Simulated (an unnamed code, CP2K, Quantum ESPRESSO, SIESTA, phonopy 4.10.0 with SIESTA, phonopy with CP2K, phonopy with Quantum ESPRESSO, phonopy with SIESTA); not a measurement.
# SiTe2 (P-6m2): modes at Γ in several programs, part 3 of 3

Is this structure of SiTe2 (P-6m2) stable at the zone centre, and do the programs agree?

unnamed code; DFT LDA, scalar-relativistic, plane waves, PAW (first level; the others are named where they enter).

So far, highest optical zone-centre mode (no LO-TO term) (cm⁻¹): step 5 (linear response in the unnamed code, LDA) 184; step 8 (from forces to phonons, Quantum ESPRESSO LDA (own cell)) 183; step 12 (from forces to phonons, CP2K LDA DZVP-MOLOPT-SR-GTH) 170.

## (14) Atoms to rest in the given cell, SIESTA LDA TZP

The cell is kept, and the atoms are brought to rest at this level, so that the force constants belong to its own geometry. Strictly confined atomic orbitals (TZP) keep the basis small; forces then carry an error of the basis and a ripple from the real-space grid.

This step: DFT LDA, numerical atomic orbitals (TZP), PseudoDojo norm-conserving pseudopotentials converted to PSML (SIESTA 5.4.2).

Contents of relax.py:

```python
import os
import numpy as np
from ase.io import read, write
from ase.units import Rydberg
from ase.calculators.siesta import Siesta
from ase.calculators.siesta.parameters import Species
from ase.constraints import FixSymmetry
from ase.optimize import BFGS

def calculator(label):
    return Siesta(label='siesta', directory=label, command='mpirun -n 2 siesta < PREFIX.fdf > PREFIX.out', xc='PW92', basis_set='TZP',
                  energy_shift=0.01 * Rydberg, mesh_cutoff=400 * Rydberg, spin='non-polarized', pseudo_path=os.path.abspath('pseudo'), symlink_pseudos=True,
                  species=[Species(symbol=e, basis_set='TZP', pseudopotential=e + '.psml') for e in ['Si', 'Te']],
                  fdf_arguments={'kgrid.MonkhorstPack': ['12 0 0 0.0', '0 12 0 0.0', '0 0 1 0.0'], 'SCF.DM.Tolerance': 1e-6, 'MaxSCFIterations': 200, 'SCF.MustConverge': True,
                                 'ElectronicTemperature': '0.1 eV', 'SCF.Mixer.Weight': 0.2, 'SCF.Mixer.History': 8, 'Diag.ParallelOverK': True})

atoms = read('POSCAR')
atoms.set_constraint(FixSymmetry(atoms, symprec=1e-3))
atoms.calc = calculator('relax')
opt = BFGS(atoms, trajectory='relax.traj')
if not opt.run(fmax=0.002, steps=80):
    raise RuntimeError('relaxation not converged')
print('cell', atoms.cell.cellpar().round(4), 'volume per atom', round(atoms.get_volume() / len(atoms), 4))
```

Contents of POSCAR:

```
Si Te
 1.0000000000000000
     3.4951620358472852    0.0000000000000000   -0.0000000000000000
    -1.7475810179236426    3.0268991133866856    0.0000000000000000
    -0.0000000000000000   -0.0000000000000000   31.0000000000000000
 Si  Te 
   1   2
Direct
  0.3333333333333333  0.6666666666666665  0.3225806451666667
  0.6666666666666665  0.3333333333333333  0.3833216943137769
  0.6666666666666665  0.3333333333333333  0.2618395960195565
```

Started as:

```console
$ python relax.py
```

Log:

```text
[clock times left out]
Step          Energy          fmax
BFGS:    0    -5807.070585        0.313810
BFGS:    1    -5807.073244        0.279518
BFGS:    2    -5807.083979        0.017769
BFGS:    3    -5807.084025        0.000464
cell [  3.4952   3.4952  31.      90.      90.     120.    ] volume per atom 109.3215
```

Relaxation path:

| step | energy less that of the first step (eV) | largest force (eV/Å) |
| --- | --- | --- |
| 1 | 0.0000 | 0.3138 |
| 2 | -0.0027 | 0.2795 |
| 3 | -0.0134 | 0.0178 |
| 4 | -0.0134 | 0.0005 |

The atoms that moved most (Å):

| atom | dx | dy | dz | length |
| --- | --- | --- | --- | --- |
| Te2 | 0.000 | 0.000 | 0.044 | 0.044 |
| Te3 | 0.000 | 0.000 | -0.044 | 0.044 |

The relaxed structure:

```
Si Te
1.0
     3.49516    0.00000    0.00000
    -1.74758    3.02690    0.00000
     0.00000    0.00000   31.00000
Si Te
1 2
Direct
  0.33333 0.66667 0.32258
  0.66667 0.33333 0.38473
  0.66667 0.33333 0.26044
```

The free energy falls by 4.5 meV an atom, and the optimiser's largest gradient ends at 4.6e-4 eV/Å.

## (15) Displaced cells, SIESTA LDA TZP

In this tall cell the chosen directions point almost along c, so the in-plane shifts are only some thousandths of an Å and the in-plane and shear modes carry more noise.

Contents of forces.py:

```python
import os
import numpy as np
from ase.io import read, write
from ase.units import Rydberg
from ase.calculators.siesta import Siesta
from ase.calculators.siesta.parameters import Species
from glob import glob

def calculator(label):
    return Siesta(label='siesta', directory=label, command='mpirun -n 2 siesta < PREFIX.fdf > PREFIX.out', xc='PW92', basis_set='TZP',
                  energy_shift=0.01 * Rydberg, mesh_cutoff=400 * Rydberg, spin='non-polarized', pseudo_path=os.path.abspath('pseudo'), symlink_pseudos=True,
                  species=[Species(symbol=e, basis_set='TZP', pseudopotential=e + '.psml') for e in ['Si', 'Te']],
                  fdf_arguments={'kgrid.MonkhorstPack': ['12 0 0 0.0', '0 12 0 0.0', '0 0 1 0.0'], 'SCF.DM.Tolerance': 1e-6, 'MaxSCFIterations': 200, 'SCF.MustConverge': True,
                                 'ElectronicTemperature': '0.1 eV', 'SCF.Mixer.Weight': 0.2, 'SCF.Mixer.History': 8, 'Diag.ParallelOverK': True})

forces = []
for name in sorted(glob('POSCAR-*')):
    atoms = read(name, format='vasp')
    atoms.calc = calculator(name.replace('POSCAR', 'disp'))
    forces.append(atoms.get_forces())
    print(name, 'energy', round(atoms.get_potential_energy(), 6), 'eV  largest force', round(float(abs(forces[-1]).max()), 5), 'eV/A', flush=True)
np.save('forces.npy', np.array(forces))
```

Contents of POSCAR:

```
Si Te
 1.0000000000000000
     3.4951620101948366    0.0000000000000000    0.0000000000000000
    -1.7475810050974185    3.0268990911710136    0.0000000000000000
     0.0000000000000000    0.0000000000000000   31.0000000000000000
 Si  Te 
   1   2
Direct
  0.3333333333333333  0.6666666666666667  0.3225806000000000
  0.6666666666666666  0.3333333333333334  0.3847250500000000
  0.6666666666666666  0.3333333333333334  0.2604361500000000
```

Contents of displace.py:

```python
import phonopy
from phonopy.interface.calculator import read_crystal_structure, write_supercells_with_displacements

cell, info = read_crystal_structure('POSCAR', interface_mode='vasp')
ph = phonopy.Phonopy(cell, supercell_matrix=[1, 1, 1], primitive_matrix='P')
ph.generate_displacements(distance=0.02)
write_supercells_with_displacements('vasp', ph.supercell, ph.supercells_with_displacements)
ph.save('phonopy_disp.yaml')
print(len(ph.supercells_with_displacements), 'displaced supercells of', len(ph.supercell), 'atoms')
```

Started as:

```console
$ python displace.py
$ python forces.py
```

Log:

```text
POSCAR-001 energy -5807.02835 eV  largest force 0.07109 eV/A
POSCAR-002 energy -5807.028625 eV  largest force 0.08689 eV/A
POSCAR-003 energy -5807.027629 eV  largest force 0.08617 eV/A
```

The largest force components lie between 0.071 and 0.087 eV/Å.

## (16) Force constants by phonopy, SIESTA LDA TZP

Contents of phonons.py:

```python
import numpy as np
import phonopy

ph = phonopy.load('phonopy_disp.yaml', produce_fc=False, is_nac=False)
f = np.load('forces.npy')
ph.forces = f - f.mean(axis=1, keepdims=True)
ph.produce_force_constants()
ph.symmetrize_force_constants()
ph.run_qpoints([[0, 0, 0]])
print('THz', np.round(ph.qpoints.frequencies[0], 3))
ph.set_irreps([0, 0, 0], degeneracy_tolerance=0.05)
ph.show_irreps()
```

Started as:

```console
$ python phonons.py
```

Log:

```text
THz [-0.     0.     0.     1.833  1.833  3.661  4.997  4.997  5.858]

-------------------------------
  Irreducible representations
-------------------------------
q-point: [0. 0. 0.]
Point group: -6m2
Point group at q-point: -6m2

Original rotation matrices:

     1         2         3         4         5         6
 --------  --------  --------  --------  --------  --------
  1  0  0  -1  1  0   0 -1  0   1  0  0  -1  1  0   0 -1  0
  0  1  0  -1  0  0   1 -1  0   0  1  0  -1  0  0   1 -1  0
  0  0  1   0  0 -1   0  0  1   0  0 -1   0  0  1   0  0 -1

     7         8         9        10        11        12
 --------  --------  --------  --------  --------  --------
[...]
Transformation matrix:

 1.000  0.000  0.000
 0.000  1.000  0.000
 0.000  0.000  1.000

Rotation matrices after transformation matrix:

     E        S3        C3        sgh       C3        S3
 --------  --------  --------  --------  --------  --------
[...]
C'2       sgv       C'2       sgv       C'2       sgv
 --------  --------  --------  --------  --------  --------
[...]
-1  0  0   1 -1  0   0  1  0  -1  0  0   1 -1  0   0  1  0
  0  0 -1   0  0  1   0  0 -1   0  0  1   0  0 -1   0  0  1

Character table:

  1 (  -0.000): Not found. Try adjusting tolerance value in IRREPS.
    ( 3,   0.0) ( 2, 180.0) ( 0,   0.0) ( 1,   0.0) ( 0,   0.0) ( 2, 180.0)
    ( 1, 180.0) ( 1,   0.0) ( 1, 180.0) ( 1,   0.0) ( 1, 180.0) ( 1,   0.0)

  4 (   1.833): E''
    ( 2,   0.0) ( 1,   0.0) ( 1, 180.0) ( 2, 180.0) ( 1, 180.0) ( 1,   0.0)
[...]
6 (   3.661): A1'
[...]
7 (   4.997): E'
[...]
9 (   5.858): A2''
    ( 1,   0.0) ( 1, 180.0) ( 1,   0.0) ( 1, 180.0) ( 1,   0.0) ( 1, 180.0)
    ( 1, 180.0) ( 1,   0.0) ( 1, 180.0) ( 1,   0.0) ( 1, 180.0) ( 1,   0.0)
```

Numbers from this step:

| Quantity | Value |
| --- | --- |
| highest optical zone-centre mode (no LO-TO term) | 195.4 cm⁻¹ |
| lowest optical zone-centre mode | 61.15 cm⁻¹ |

No LO-TO term; unit eigenvectors of the mass-weighted matrix. Modes at Γ, with each element's share of the kinetic energy:

| mode | frequency (cm⁻¹) | Si % | Te % |
| --- | --- | --- | --- |
| 1 | 0.0 | 10 | 90 |
| 2 | 0.0 | 10 | 90 |
| 3 | 0.0 | 10 | 90 |
| 4 | 61.2 | 0 | 100 |
| 5 | 61.2 | 0 | 100 |
| 6 | 122.1 | 0 | 100 |
| 7 | 166.7 | 90 | 10 |
| 8 | 166.7 | 90 | 10 |
| 9 | 195.4 | 90 | 10 |

The highest optical mode goes from 184 cm⁻¹ in the first level to 195 cm⁻¹ in the same cell.

## (17) The two compared: unnamed-code LDA and SIESTA LDA TZP

Modes are paired by rank here, not by symmetry.

Numbers from this step:

| Property | Result |
| --- | --- |
| root-mean-square difference | 5.6 cm⁻¹ |
| largest difference | 11.67 cm⁻¹ |

Mode numbers are those of the first run; the acoustic modes at Γ are left out. Frequencies side by side, by row:

| q (reciprocal lattice) | mode | unnamed-code LDA (cm⁻¹) | SIESTA LDA TZP (cm⁻¹) |
| --- | --- | --- | --- |
| 0 0 0 | 4 | 58.58 | 61.15 |
| 0 0 0 | 5 | 58.58 | 61.15 |
| 0 0 0 | 6 | 125.2 | 122.1 |
| 0 0 0 | 7 | 170.5 | 166.7 |
| 0 0 0 | 8 | 170.5 | 166.7 |
| 0 0 0 | 9 | 183.7 | 195.4 |

The largest difference on the solved modes is 11.7 cm⁻¹, 6.4 % of the first level's highest frequency, between 184 and 195 cm⁻¹ as paired by rank.

## (18) All levels side by side

Results are set side by side.

Optical modes at the zone centre, no LO-TO term. Levels:

| level | volume (Å³/atom) | highest (cm⁻¹) | median (cm⁻¹) | lowest optical (cm⁻¹) | imaginary modes | CPU time (s) |
| --- | --- | --- | --- | --- | --- | --- |
| unnamed-code LDA | 109.3 | 183.7 | 147.9 | 58.6 | 0 | 210.2 |
| Quantum ESPRESSO LDA GBRV ultrasoft 40 (own cell) | 109.8 | 182.9 | 148.3 | 58.6 | 0 | – |
| CP2K LDA DZVP-MOLOPT-SR-GTH 500 | 109.3 | 169.7 | 146.6 | 59.1 | 0 | – |
| SIESTA LDA TZP | 109.3 | 195.4 | 144.4 | 61.1 | 0 | – |

The highest mode spans 169.7 to 195.4 cm⁻¹ over the rows.

## (19) What came out

| Item | Value |
| --- | --- |
| space group after relaxation | P-6m2 |
| area per atom | 3.53 Å² |
| highest and lowest optical mode, unnamed-code LDA | 184 and 59 cm⁻¹ |
| highest and lowest optical mode, Quantum ESPRESSO LDA GBRV ultrasoft 40 (own cell) | 183 and 59 cm⁻¹ |
| highest and lowest optical mode, CP2K LDA DZVP-MOLOPT-SR-GTH 500 | 170 and 59 cm⁻¹ |
| highest and lowest optical mode, SIESTA LDA TZP | 195 and 61 cm⁻¹ |
| highest optical zone-centre mode (no LO-TO term) (first level) | 183.7 cm⁻¹ |

What this shows: With unnamed-code LDA the optical modes of SiTe2 at the zone centre run from 59 to 184 cm⁻¹, so it is stable at Γ. In the first level's cell, SIESTA LDA TZP misses unnamed-code LDA by 3.0 %, and CP2K LDA DZVP-MOLOPT-SR-GTH 500, the farthest, misses it by 3.2 % of its highest frequency (root mean square). Each in its own relaxed cell, Quantum ESPRESSO LDA GBRV ultrasoft 40 misses unnamed-code LDA by 0.40 % of its highest frequency (root mean square). Of the further levels Quantum ESPRESSO LDA GBRV ultrasoft 40 (own cell) and CP2K LDA DZVP-MOLOPT-SR-GTH 500 stand closest, 3.0 % apart by the same measure. Where modes are paired by rank, a crossing of modes can hide larger changes than these shares show. No row of the table has an imaginary mode at the zone centre; other wavevectors were not solved. These are harmonic frequencies at zero temperature: anharmonic shifts and linewidths and thermal expansion are left out. Spin-orbit coupling is left out, which can matter for the heavy elements here. The sheet is repeated along c with vacuum between and no cut of the Coulomb interaction. The functional closes or nearly closes the gap here, so the crystal was run with smearing as for a metal, whatever it is in nature. The sheet was typed on a prototype. The electrons are smeared by 0.0999611 and 0.1 eV in the forces, which acts like an electron temperature; in a metal or semimetal, modes can move by several per cent with it and with the k mesh.

[Host names and launcher messages were left out of these logs when they were recorded.]

[Logs are printed without paths, hosts, clocks, repeated set-up lines and the standing remarks that a program may print on its own settings, such as how far it seeks lower states.]

[Hosts, paths, dates, database ids (printed as entryN), source tags and the programs' standing remarks are cut or masked in the printed files.]

[This study's Quantum ESPRESSO runs used version 7.5.]
